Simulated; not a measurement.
```
Is Re-W stack of (100) layers a stable metal?
1.0
     3.01015    0.00000    0.00000
     0.00000    3.01015    0.00000
     0.00000    0.00000   27.78135
Re W
1 1
Direct
  0.00000 0.00000 0.21132
  0.50000 0.50000 0.25629
# method: DFT LDA, scalar-relativistic, plane waves, PAW; PAW set soft_1
# program: unnamed code
# settings of one run: cutoff 420 eV, 8×8×1 k-mesh, Methfessel-Paxton occupations, smearing width 0.2 eV, 2×2×1 q-mesh, PAW set soft 1
# cost: 7 runs, 3.6 min in all on 4 threads of Arm Neoverse V1, shared host (the runs of this entry)
# notes: Values taken over the cell’s volume include its vacuum. The program’s warnings: eigensolver not converged and vibrations at or below zero. No spin–orbit coupling, which matters for Re and W. The structure is a hand-built model. The structure was built by hand as an ordered model, and its stability against other phases was not tested.
# phonon run of the rows without a label of their own: LDA, q 2×2×1, k 8×8×1
# softest mode on the q mesh: 74.2 cm⁻¹ at q = (0.5, 0, 0)
# highest frequency, solved or plainly interpolated: 210 cm⁻¹
```

[Logs are printed without paths, hosts, clocks, repeated set-up lines and the standing remarks that a program may print on its own settings, such as how far it seeks lower states.]

[Hosts, paths, dates, database ids (printed as entryN), source tags and the programs' standing remarks are cut or masked in the printed files.]
